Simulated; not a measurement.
Computed results, one entry a study.

```cif
data_nbcdte2ibr
_symmetry_space_group_name_H-M 'P 1'
_symmetry_Int_Tables_number 1
_cell_length_a 3.8335
_cell_length_b 3.8335
_cell_length_c 28.3343
_cell_angle_alpha 90.000
_cell_angle_beta 90.000
_cell_angle_gamma 120.000
_cell_volume 360.61
loop_
_atom_site_label
_atom_site_type_symbol
_atom_site_fract_x
_atom_site_fract_y
_atom_site_fract_z
_atom_site_occupancy
I1 I 0.66667 0.33333 0.31764 1
Cd2 Cd 0.00000 0.00000 0.38526 1
Br3 Br 0.33333 0.66667 0.44404 1
Te4 Te 0.66667 0.33333 0.55781 1
Nb5 Nb 0.33333 0.66667 0.61991 1
Te6 Te 0.00000 0.00000 0.68236 1
_calc_subject 'Stack of 1T-CdBrI under 1T-NbTe2, upper layer turned by 180° in a perpendicular field'
_calc_method 'plane-wave DFT, PBE-D3(BJ), built-in PAW (and 2 further levels or steps)'
_calc_program 'unnamed code'
_calc_settings_of_one_run 'cutoff 420 eV, 12×12×1 k-mesh, smearing width 0.05 eV, 2 layers, stack of 1T-CdBrI under 1T-NbTe2, upper layer turned by 180°, PAW set soft 2'
_calc_cost '10 runs, 11 min in all on 4 threads of Intel Xeon Platinum 8375C at 2.90GHz (Ice Lake), shared host (the runs of this entry)'
_calc_notes 'The program’s warnings: xc potential rough in thin density. There is no gap over 0.03 eV, with or without the field. The first relaxation ran with spin and lost its moment, and the later runs have none; other magnetic states were not tried. Spin-orbit coupling is left out, which matters for the bands of elements this heavy.'
_calc_gap_without_field 'none'
_calc_work_function_upper_face '4.68 eV'
_calc_step_between_the_vacuum_levels '0.362 eV'
_calc_equivalent_conductor_thickness_atoms_held '11.6 Å'
_calc_equivalent_conductor_thickness_atoms_relaxed '11.8 Å'
```

[Logs are printed without paths, hosts, clocks, repeated set-up lines and the standing remarks that a program may print on its own settings, such as how far it seeks lower states.]

[Hosts, paths, dates, database ids (printed as entryN), source tags and the programs' standing remarks are cut or masked in the printed files.]

[Maps of the electrostatic potential energy from the program leave out the sawtooth potential of an applied field or a dipole correction, so their vacuum need not be flat; planar profiles and work functions include it.]
